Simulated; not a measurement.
# BO (GaSe-type monolayer): converging the G0W0 gap

How do accuracy and time trade against each other in G0W0 on BO (GaSe-type monolayer)?

Program: an electronic-structure code. Level of theory: G0W0 on PBE, plane waves, PAW; PAW set soft_1. Results are calculated unless marked as measured.

### 1. Starting point

The cell holds 4 atoms: 2 B and 2 O. Cell: a = 2.442 Å, b = 2.442 Å, c = 29.000 Å, α = 90.0°, β = 90.0°, γ = 120.0°. Vacuum lies along c.

The structure was relaxed with PBE. The runs that relaxed it are not among those shown. The Coulomb interaction is cut off across the vacuum.

### 2. 47 empty bands, screening to 27 eV

Now the one-shot GW correction: screening in the RPA, then the self-energy of the levels asked for. This step takes PAW set soft_1 files.

File input.yaml:

```yaml
crystal:
  lattice:
    - [2.442226206, 0.0, 0.0]
    - [-1.221113103, 2.1150299362, 0.0]
    - [0.0, 0.0, 29.0]
  atoms:
    - { symbol: B, position: [0.3333333333, 0.6666666667, 0.5305535553] }
    - { symbol: B, position: [0.3333333333, 0.6666666667, 0.4694464447] }
    - { symbol: O, position: [0.6666666667, 0.3333333333, 0.5503965249] }
    - { symbol: O, position: [0.6666666667, 0.3333333333, 0.4496034751] }
  periodic: [true, true, false]
kpoints:
  mp_grid: { grid: [9, 9, 1] }
hamiltonian:
  xc: pbe
  pseudopotentials: { kind: paw, paw: { folder: soft_1 } }
scf:
  occupations: { method: fixed }
gw:
  n_empty_bands: 47
  ecut_chi: 27.0
  qp_bands: [v2, c2]
  qp_kpoints: band_edges
  screening: { model: contour_deformation }
```

Launch:

```bash
$ dft run input.yaml --threads 4 --pin off --max-ram 17510MiB --backend cpu --events-out ev --progress --plain --runs-dir out
```

Numbers of over 12 decimals in the logs are rounded to 6 here.

Output:

```text
Engine: dft, aarch64-unknown-linux-gnu
Pseudopotentials: kind: paw
Pseudopotential: B, paw, valence charge 3, recommended cutoff 420 eV (normal), soft_1/B.paw
Pseudopotential: O, paw, valence charge 6, recommended cutoff 420 eV (normal), soft_1/O.paw
Functional definition: PBE
  parameter kappa = 0.804
  parameter beta = 0.066725
  exchange = pbe_x(kappa = kappa, mu = beta*pi^2/3)
  correlation = pbe_c(beta = beta)
Crystal: 4 atoms, lattice volume = 149.796 Å³
Basis set: ecut = 420 eV, 2839 PW (Γ)
Bands: 13, of which v1, the nominal top of the filled ones, is band 9 counted from 1 (8 counted from 0)
Symmetry: 12 space group operations
Space group: P-6m2 (ITA 187), of the structure as read, at distance tolerance 5.3e-5 Å
k-points: 12 of 81 (time reversal used)
Non-local potential: B, projectors of the file, l = 0: 2, l = 1: 2, l = 2: 1
Non-local potential: O, projectors of the file, l = 0: 2, l = 1: 2, l = 2: 1
PAW form: soft (Blöchl's): semilocal exchange-correlation on the pseudo side does not see the compensation charge
PAW one-centre angular grid: B, 110 points (default); XC on 64 Gauss nodes
PAW one-centre angular grid: O, 110 points (default); XC on 64 Gauss nodes
Initial density: superposition of atomic densities (neutral atoms: chi_scale 0, normalization atom)
Initial wavefunctions: pseudopotential atomic-orbital guess
Functional: x = pbe(κ = 0.804, μ = 0.219515), c = pbe(β = 0.066725)
SCF iter   1: F=—  HF=-1449.937759 eV  |F-HF|=—  |Δ(HF+E_count)|=         —  Δρ=6.28e-2  dr2=4.20e0  ethr=3.10e-3  ⟨swp⟩=6.7  Hψ=1152  notcnv=0  defer=22
preconditioner: auto → none  [insulator: Δε(μ)=5.422 eV  Ē_g=18.730 eV  n_scr=16 (ndim 8)  ℏωp=12.9 eV  f_vac=0.774  ε∞_Penn≈1.5]
SCF iter   2: F=—  HF=-1448.857308 eV  |F-HF|=—  |Δ(HF+E_count)|=    1.08e0  Δρ=2.82e-2  dr2=7.06e-1  ethr=3.10e-3  ⟨swp⟩=3.8  Hψ=526  notcnv=0  defer=23
SCF iter   3: F=—  HF=-1448.732383 eV  |F-HF|=—  |Δ(HF+E_count)|=   1.25e-1  Δρ=1.15e-2  dr2=1.69e-1  ethr=3.10e-3  ⟨swp⟩=3.2  Hψ=409  notcnv=0  defer=22
SCF iter   4: F=—  HF=-1448.705390 eV  |F-HF|=—  |Δ(HF+E_count)|=   2.70e-2  Δρ=4.00e-3  dr2=1.44e-2  ethr=9.41e-4  ⟨swp⟩=3.2  Hψ=370  notcnv=0  defer=21
SCF iter   5: F=—  HF=-1448.705215 eV  |F-HF|=—  |Δ(HF+E_count)|=   1.75e-4  Δρ=9.01e-4  dr2=4.92e-4  ethr=7.99e-5  ⟨swp⟩=3.7  Hψ=373  notcnv=0  defer=24
SCF iter   6: F=—  HF=-1448.705428 eV  |F-HF|=—  |Δ(HF+E_count)|=   2.13e-4  Δρ=1.12e-4  dr2=2.02e-5  ethr=2.73e-6  ⟨swp⟩=3.6  Hψ=361  notcnv=0  defer=24
SCF iter   7: F=—  HF=-1448.705429 eV  |F-HF|=—  |Δ(HF+E_count)|=   1.41e-6  Δρ=1.39e-5  dr2=4.47e-7  ethr=1.12e-7  ⟨swp⟩=3.5  Hψ=339  notcnv=0  defer=24
SCF iter   8: F=-1448.705429 eV  HF=-1448.705429 eV  |F-HF|=1.33e-8  |Δ(HF+E_count)|=   3.42e-8  Δρ=4.04e-6  dr2=2.81e-8  ethr=5.56e-10  ⟨swp⟩=13.2  Hψ=1124  notcnv=0
SCF 1 converged in 8 iterations: F = -1448.705429 eV  dr2 = 2.81e-8
  greatest PAW one-centre occupation: 0.861 electrons in one spin orbital (limit 2), on the O atom at site 3 (counted from 0), in its partial waves of l = 0
NSCF: frozen V_eff on 12 k-points
G₀W₀ screening: q 1/12
[... further progress lines ...]
NSCF: frozen V_eff on 1 k-points
SCF converged after 8 iterations
Free energy (F): -1448.705429 eV
Harris-Foulkes:  -1448.705429 eV  (|F-HF|=1.33e-8)
Internal energy: -1448.705429 eV  (E = F + TS)
E sigma→0 (E₀):  -1448.705429 eV
Fermi energy:    -6.648476 eV
--- Per-component energies (eV) ---
  E_band       = -283.826895
  E_kinetic    = 439.664337
  E_local      = -32944.316981  (includes V_loc(G=0)·N_el)
  E_nonlocal   = 121.114753
  E_hartree    = 16226.223814
  E_xc         = -208.403388
  E_vxc        = -259.519129  (∫ρ·V_xc dr)
  E_paw        = -482.768764  (= ΣΔE_a)
  E_vpaw       = -93.234017  (= ΣTr[D̂ρ^β])
  E_aug_tail   = 0.001592  (compensation charges beyond the density's cutoff)
  E_ewald      = 15399.779208
  E_smearing   = -0.000000  (= −TS)
  E_closure    = -0.000000  (closes the sum)
  Σ components = -1448.705429   (vs F -1448.705429, Δ=0.00e0)
--- Band table (eV; the first three rows and the last of 12) ---
  k-point 0: bands = [... 5 lower, -10.1892, -10.0059, -10.0059, -6.9361, -0.5214 (-0.5236°), -0.3554 (-0.3612°), 0.5186, 0.5983]
  k-point 1: bands = [... 5 lower, -10.9271, -10.5182, -10.3014, -6.7686, -0.1176 (-0.1197°), -0.0182 (-0.0218°), 0.9351, 0.9451]
  k-point 2: bands = [... 5 lower, -11.2563, -11.1841, -10.9747, -6.6624, -0.0050 (-0.0050°), 1.0169 (1.0158°), 1.3522, 2.0991]
  k-point 11: bands = [... 5 lower, -15.4710, -11.1060, -9.8849, -8.1959, -1.6525, 2.9361, 5.0998, 5.8538]
  ° read free of the cell's end (the report's vacuum.weakly_bound_levels)
--- G₀W₀: contour deformation, 5 samples at zero and on the imaginary axis and 3 off it, 81 q-points, 47 empty bands' worth ---
  eigenvalues of the whole cell's RPA ε∞ on this k-mesh (on a slab, of 1 + 4πα/V) = 1.1263, 1.6041, 1.6041; static W/v taken at q = 0 is 0.746493
  gw.qp_kpoints: band_edges: 12 of 12 stored k-points solved, in 2 passes; an edge of the gap read off the rows below is read off those points alone
    ik  band        ε_KS         Σx   Σc(E_QP)       V_xc       Z   E_QP_lin       E_QP  E_QP is
     0     8    -10.0059   -26.9282     3.8963   -21.7596  0.8344   -11.2929   -11.2781  root
     0     9     -6.9361   -22.1989     3.1695   -17.7717  0.8339    -8.2096    -8.1937  root
     0    10     -0.5214    -1.4963    -1.2663    -3.2849  0.9360     0.0021     0.0008  root
     0    11     -0.3554    -1.2763    -0.9826    -2.6611  0.9447     0.0474     0.0468  root
     1     8    -10.3014   -26.7431     3.9443   -21.5053  0.8323   -11.6109   -11.5949  root
     1     9     -6.7686   -22.5174     3.1930   -18.1073  0.8352    -8.0000    -7.9857  root
     1    10     -0.1176    -1.3842    -1.2695    -3.1863  0.9358     0.4162     0.4149  root
     1    11     -0.0182    -1.5504    -1.1520    -3.2286  0.9379     0.5091     0.5079  root
     2     8    -10.9747   -26.4105     4.0701   -21.0000  0.8274   -12.3336   -12.3151  root
     2     9     -6.6624   -22.7939     3.2302   -18.4098  0.8357    -7.8286    -7.8163  root
     2    10     -0.0050    -7.2239    -3.4928   -12.9329  0.8556     2.2613     2.2111  root
     2    11      1.0169    -1.7537    -1.5201    -3.9979  0.9259     1.7437     1.7410  root
     3     8    -10.6075   -26.5082     4.7746   -19.8512  0.8052   -12.5457   -12.4899  root
     3     9     -7.1024   -22.1260     3.2355   -17.7842  0.8332    -8.2205    -8.2087  root
     3    10     -1.1615    -8.8544    -3.4580   -14.4983  0.8498     1.0682     1.0244  root
     3    11      1.7925    -7.1909    -3.7654   -13.3730  0.8544     4.2675     4.2092  root
     4     8    -10.1690   -26.9796     4.7049   -20.4181  0.8099   -12.0749   -12.0257  root
     4     9     -8.1191   -20.0435     3.1372   -15.8592  0.8265    -9.1782    -9.1662  root
     4    10     -1.7890   -10.2058    -3.1505   -15.4180  0.8495     0.3078     0.2726  root
     4    11      1.4122    -7.4877    -3.9215   -13.9683  0.8506     4.0360     3.9713  root
     5     8    -10.8703   -26.4487     4.1486   -20.8779  0.8247   -12.3154   -12.2925  root
     5     9     -6.6485   -22.7774     3.2197   -18.3883  0.8358    -7.8306    -7.8179  root
     5    10      0.4804    -3.9286    -2.2280    -7.5161  0.8969     1.8531     1.8399  root
     5    11      0.6684    -1.3557    -1.3349    -3.2739  0.9330     1.2533     1.2517  root
[...]
10     8     -9.9954   -27.1573     4.6768   -20.6353  0.8117   -11.8874   -11.8405  root
    10     9     -8.0126   -19.8808     3.1580   -15.7318  0.8277    -9.0141    -9.0037  root
    10    10     -1.2356    -9.7841    -3.1714   -15.0733  0.8475     0.9232     0.8821  root
    10    11      2.7931    -8.4665    -4.2973   -15.3306  0.8050     5.3773     5.3599  root
    11     8     -9.8849   -27.2753     4.6599   -20.7789  0.8127   -11.7668   -11.7213  root
    11     9     -8.1959   -18.9210     3.1122   -14.9006  0.8263    -9.1131    -9.1041  root
    11    10     -1.6525    -9.1492    -3.1213   -14.3201  0.8509     0.4324     0.3970  root
    11    11      2.9361    -9.4867    -4.3521   -16.4559  0.7871     5.5044     5.5532  root
```

Elapsed: 13 s, on 4 threads of Arm Neoverse V2, shared host; peak memory 0.42 GiB; 44 s of CPU time.

This step gave:

| Item | Value |
| --- | --- |
| bands summed | 56 |
| plane waves in the screening matrix | 25 |
| q-points in the mesh | 81 |
| G0W0 gap on the mesh | 7.817 eV |
| k of the valence top | 0, 0.2222, 0 |
| k of the conduction bottom | 0, 0, 0 |
| starting gap on the mesh | 4.860 eV |
| Z at the valence top | 0.8357 |
| Z at the conduction bottom | 0.9360 |
| least direct G0W0 gap on the computed points | 8.195 eV |

The gap on the mesh goes from 4.86 eV to 7.82 eV, a correction of +2.96 eV, though a band edge has moved to another state.

### 3. 134 empty bands, screening to 54 eV

Bands and screening cutoff are moved together, since each hides the error of the other.

input.yaml: that of step 2 with these lines changed.

```diff
@@ -19,4 +19,4 @@
 gw:
-  n_empty_bands: 47
-  ecut_chi: 27.0
+  n_empty_bands: 134
+  ecut_chi: 54.0
   qp_bands: [v2, c2]
```

Output:

```text
[...]
Crystal: 4 atoms, lattice volume = 149.796 Å³
Basis set: ecut = 420 eV, 2839 PW (Γ)
Bands: 13, of which v1, the nominal top of the filled ones, is band 9 counted from 1 (8 counted from 0)
Symmetry: 12 space group operations
[...]
k-points: 12 of 81 (time reversal used)
[...]
SCF iter   1: F=—  HF=-1449.937759 eV  |F-HF|=—  |Δ(HF+E_count)|=         —  Δρ=6.28e-2  dr2=4.20e0  ethr=3.10e-3  ⟨swp⟩=6.7  Hψ=1152  notcnv=0  defer=22
[...]
SCF iter   8: F=-1448.705429 eV  HF=-1448.705429 eV  |F-HF|=1.33e-8  |Δ(HF+E_count)|=   3.42e-8  Δρ=4.04e-6  dr2=2.81e-8  ethr=5.56e-10  ⟨swp⟩=13.2  Hψ=1124  notcnv=0
SCF 1 converged in 8 iterations: F = -1448.705429 eV  dr2 = 2.81e-8
[...]
NSCF: frozen V_eff on 12 k-points
G₀W₀ screening: q 1/12
[... further progress lines ...]
[...]
SCF converged after 8 iterations
Free energy (F): -1448.705429 eV
[...]
Internal energy: -1448.705429 eV  (E = F + TS)
E sigma→0 (E₀):  -1448.705429 eV
Fermi energy:    -6.648476 eV
[...]
--- Band table (eV; the first three rows and the last of 12) ---
  k-point 0: bands = [... 5 lower, -10.1892, -10.0059, -10.0059, -6.9361, -0.5214 (-0.5236°), -0.3554 (-0.3612°), 0.5186, 0.5983]
  k-point 1: bands = [... 5 lower, -10.9271, -10.5182, -10.3014, -6.7686, -0.1176 (-0.1197°), -0.0182 (-0.0218°), 0.9351, 0.9451]
  k-point 2: bands = [... 5 lower, -11.2563, -11.1841, -10.9747, -6.6624, -0.0050 (-0.0050°), 1.0169 (1.0158°), 1.3522, 2.0991]
  k-point 11: bands = [... 5 lower, -15.4710, -11.1060, -9.8849, -8.1959, -1.6525, 2.9361, 5.0998, 5.8538]
  ° read free of the cell's end (the report's vacuum.weakly_bound_levels)
[...]
bands read: the sum over 143 bands ends inside a degenerate multiplet in 1 slot, whose members it reads at an even weight; the widest, k=0: bands 143 to 144 (counted from 1) at 1/2 each
[...]
0     8    -10.0059   -26.9282     4.1090   -21.7596  0.8182   -11.0751   -11.0654  root
     0     9     -6.9361   -22.1989     3.2068   -17.7717  0.8209    -8.1711    -8.1565  root
     0    10     -0.5214    -1.4963    -1.2821    -3.2849  0.9366    -0.0138    -0.0149  root
     0    11     -0.3554    -1.2763    -0.9730    -2.6611  0.9449     0.0570     0.0563  root
     1     8    -10.3014   -26.7431     4.1426   -21.5053  0.8166   -11.4073   -11.3966  root
     1     9     -6.7686   -22.5174     3.2397   -18.1073  0.8214    -7.9519    -7.9391  root
     1    10     -0.1176    -1.3842    -1.2873    -3.1863  0.9365     0.3983     0.3971  root
     1    11     -0.0182    -1.5504    -1.1624    -3.2286  0.9380     0.4986     0.4975  root
[...]
11     8     -9.8849   -27.2753     5.0148   -20.7789  0.7955   -11.3940   -11.3664  root
    11     9     -8.1959   -18.9210     2.8068   -14.9006  0.8124    -9.4269    -9.4095  root
    11    10     -1.6525    -9.1492    -3.3992   -14.3201  0.8423     0.1433     0.1192  root
    11    11      2.9361    -9.4867    -4.7116   -16.4559  0.7819     5.1298     5.1938  root
```

Wall time 34 s (4 threads); peak memory 0.74 GiB.

Numbers from this step:

```yaml
bands_summed: 143
plane_waves_in_the_screening_matrix: 161
q_points_in_the_mesh: 81
g0w0_gap_on_the_mesh: 7.758 eV
k_of_the_valence_top: 0.1111, 0.1111, 0
k_of_the_conduction_bottom: 0, 0, 0
starting_gap_on_the_mesh: 4.860 eV
z_at_the_valence_top: 0.8211
z_at_the_conduction_bottom: 0.9366
least_direct_g0w0_gap_on_the_computed_points: 8.142 eV
```

Against the run with 9×9×1 mesh, 47 empty bands, screening to 27 eV, PAW set soft_1 files, the gap moves by −0.06 eV.

### 4. 290 empty bands, screening to 90 eV

input.yaml: that of step 3 with these lines changed.

```diff
@@ -18,5 +18,6 @@
   occupations: { method: fixed }
+  convergence: { dr2_threshold: 1.0e-10 }
 gw:
-  n_empty_bands: 134
-  ecut_chi: 54.0
+  n_empty_bands: 290
+  ecut_chi: 90.0
   qp_bands: [v2, c2]
```

Output:

```text
[...]
Crystal: 4 atoms, lattice volume = 149.796 Å³
Basis set: ecut = 420 eV, 2839 PW (Γ)
Bands: 13, of which v1, the nominal top of the filled ones, is band 9 counted from 1 (8 counted from 0)
Symmetry: 12 space group operations
[...]
k-points: 12 of 81 (time reversal used)
[...]
1    11     -0.0183    -1.5506    -1.1793    -3.2290  0.9372     0.4818     0.4808  root
[...]
11     8     -9.8852   -27.2754     4.9344   -20.7790  0.7896   -11.4775   -11.4472  root
    11     9     -8.1964   -18.9211     2.4867   -14.9006  0.8062    -9.7597    -9.7302  root
    11    10     -1.6529    -9.1492    -3.5975   -14.3201  0.8385    -0.0613    -0.0795  root
    11    11      2.9356    -9.4867    -4.9461   -16.4559  0.7772     4.8870     4.9588  root
[key lines of the parts left out:]
SCF converged after 10 iterations
Free energy (F): -1448.705429 eV
Fermi energy:    -6.648895 eV
```

The job ended after 2.4 min (4 threads; peak memory 1.5 GiB).

This step gave:

* bands summed: 299
* plane waves in the screening matrix: 255
* G0W0 gap on the mesh: 7.761 eV
* k of the valence top: 0.1111, 0.1111, 0
* k of the conduction bottom: 0, 0.4444, 0
* starting gap on the mesh: 4.859 eV
* least direct G0W0 gap on the computed points: 8.292 eV

Against the run with 9×9×1 mesh, 134 empty bands, screening to 54 eV, PAW set soft_1 files, the gap moves by +0.002 eV.

### 5. 533 empty bands, screening to 135 eV

input.yaml: that of step 4 with these lines changed.

```diff
@@ -18,6 +18,5 @@
   occupations: { method: fixed }
-  convergence: { dr2_threshold: 1.0e-10 }
 gw:
-  n_empty_bands: 290
-  ecut_chi: 90.0
+  n_empty_bands: 533
+  ecut_chi: 135.0
   qp_bands: [v2, c2]
```

Output:

```text
[...]
Crystal: 4 atoms, lattice volume = 149.796 Å³
Basis set: ecut = 420 eV, 2839 PW (Γ)
Bands: 13, of which v1, the nominal top of the filled ones, is band 9 counted from 1 (8 counted from 0)
Symmetry: 12 space group operations
[...]
k-points: 12 of 81 (time reversal used)
[...]
1    11     -0.0182    -1.5504    -1.1910    -3.2286  0.9373     0.4699     0.4689  root
[...]
11     8     -9.8849   -27.2753     4.7608   -20.7789  0.7867   -11.6584   -11.6204  root
    11     9     -8.1959   -18.9210     2.2729   -14.9006  0.8049    -9.9829    -9.9435  root
    11    10     -1.6525    -9.1492    -3.7312   -14.3201  0.8371    -0.1979    -0.2129  root
    11    11      2.9361    -9.4867    -5.1420   -16.4559  0.7735     4.7068     4.7633  root
[key lines of the parts left out:]
SCF converged after 8 iterations
Free energy (F): -1448.705429 eV
Fermi energy:    -6.648476 eV
```

The job ended after 11 min (4 threads; peak memory 3.5 GiB; 43 min of CPU time).

This step gave:

```yaml
bands_summed: 542
plane_waves_in_the_screening_matrix: 517
g0w0_gap_on_the_mesh: 7.831 eV
k_of_the_valence_top: 0.1111, 0.1111, 0
k_of_the_conduction_bottom: 0, 0.4444, 0
starting_gap_on_the_mesh: 4.860 eV
least_direct_g0w0_gap_on_the_computed_points: 8.485 eV
```

Against the run with 9×9×1 mesh, 290 empty bands, screening to 90 eV, PAW set soft_1 files, the gap moves by +0.07 eV.

### 6. Changing the k mesh: 6×6×1 mesh, 134 empty bands, screening to 54 eV, PAW set soft_1 files

A second mesh at equal bands and cutoff isolates the sampling error. Bands and cutoff differ from the step before, so it is read against an earlier run that matches them.

input.yaml: that of step 5 with these lines changed.

```diff
@@ -12,3 +12,3 @@
 kpoints:
-  mp_grid: { grid: [9, 9, 1] }
+  mp_grid: { grid: [6, 6, 1] }
 hamiltonian:
@@ -19,4 +19,4 @@
 gw:
-  n_empty_bands: 533
-  ecut_chi: 135.0
+  n_empty_bands: 134
+  ecut_chi: 54.0
   qp_bands: [v2, c2]
```

Output:

```text
[...]
Crystal: 4 atoms, lattice volume = 149.796 Å³
Basis set: ecut = 420 eV, 2839 PW (Γ)
Bands: 13, of which v1, the nominal top of the filled ones, is band 9 counted from 1 (8 counted from 0)
Symmetry: 12 space group operations
[...]
k-points: 7 of 36 (time reversal used)
[...]
1    11      0.3699    -1.4101    -1.3570    -3.3069  0.9337     0.9109     0.9097  root
[...]
6     8     -9.8844   -27.2684     5.0210   -20.7787  0.7951   -11.3802   -11.3531  root
     6     9     -8.1963   -18.9361     2.8264   -14.9007  0.8119    -9.4227    -9.4053  root
     6    10     -1.6527    -9.1280    -3.4202   -14.3199  0.8415     0.1437     0.1189  root
     6    11      2.9358    -9.4919    -4.7036   -16.4560  0.7990     5.1728     5.1962  root
[key lines of the parts left out:]
SCF converged after 8 iterations
Free energy (F): -1448.703388 eV
Fermi energy:    -6.675551 eV
```

Wall time 11 s (4 threads); peak memory 0.73 GiB; 39 s of CPU time.

Numbers from this step:

```yaml
bands_summed: 143
plane_waves_in_the_screening_matrix: 161
g0w0_gap_on_the_mesh: 7.705 eV
k_of_the_valence_top: 0, 0.1667, 0
k_of_the_conduction_bottom: 0, -0.5, 0
starting_gap_on_the_mesh: 4.816 eV
least_direct_g0w0_gap_on_the_computed_points: 8.101 eV
```

Against the run with 9×9×1 mesh, 134 empty bands, screening to 54 eV, PAW set soft_1 files, the gap moves by −0.05 eV, while the start moved by −0.04 eV. A band edge is found at another k point on this mesh.

(Part 1 of 2 ends here.)

[Paths, hosts, dates, memory and timing lines, banners, echoed tables and standing remarks are left out of the program output.]

[Logs are printed without paths, hosts, clocks, repeated set-up lines and the standing remarks that a program may print on its own settings, such as how far it seeks lower states.]

[Runs of the session that timed out or met a known fault of the program may be left out.]

[Cells called generated may have been cut or substituted from an entry of the Crystallography Open Database or the Materials Project.]

[Hosts, paths, dates, database ids (printed as entryN), source tags and the programs' standing remarks are cut or masked in the printed files.]
